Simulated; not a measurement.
Rows from a G0W0 calculation on GeSe (puckered layers in the stacking of the orthorhombic crystal) (G0W0 on PBE, plane waves, PAW; 6×6×1 mesh, 1297 empty bands, screening to 90 eV), in eV. Spin-orbit coupling is left out.

```csv
row,k,band,start,Σx,Σc at the solution,Vxc
A,"(0.333, 0.000, 0.000)",c2,-3.056,-9.082,-3.274,-12.539
B,"(0.333, 0.000, 0.000)",v1,-4.664,-16.241,0.697,-15.187
C,Γ,c1,-3.438,-7.521,-3.247,-10.893
D,Γ,v1,-4.945,-16.863,1.343,-15.060
E,"(0.333, 0.000, 0.000)",c1,-3.327,-9.199,-3.207,-12.582
F,Γ,c2,-2.101,-6.999,-3.574,-10.744
```

Question: Work out each quasiparticle level and how far it moved.

The quasiparticle equation reads E = start + Σx + Σc(E) − Vxc.

```csv
row,E (eV),shift (eV)
A,-2.874,+0.182
B,-5.021,−0.357
C,-3.313,+0.126
D,-5.405,−0.460
E,-3.151,+0.176
F,-1.930,+0.171
```

The gap over the computed points goes from 1.22 eV to 1.71 eV.

Limits: not at the basis limit; coarse mesh for a sheet; no spin-orbit coupling.

Run time: 6.8 min on 1 × NVIDIA H100 80GB HBM3 (shared by up to 6 runs) with 3 threads of AMD EPYC 7R13 (Zen 3), shared host (G0W0, PBE, GeSe, 8 atoms, k-mesh 6×6×1, cutoff 420 eV, 1297 empty bands, screening cutoff 90 eV, contour deformation).

[Paths, hosts, dates, memory and timing lines, banners, echoed tables and standing remarks are left out of the program output.]

[Logs are printed without paths, hosts, clocks, repeated set-up lines and the standing remarks that a program may print on its own settings, such as how far it seeks lower states.]

[Runs of the session that timed out or met a known fault of the program may be left out.]

[Cells called generated may have been cut or substituted from an entry of the Crystallography Open Database or the Materials Project.]

[Hosts, paths, dates, database ids (printed as entryN), source tags and the programs' standing remarks are cut or masked in the printed files.]
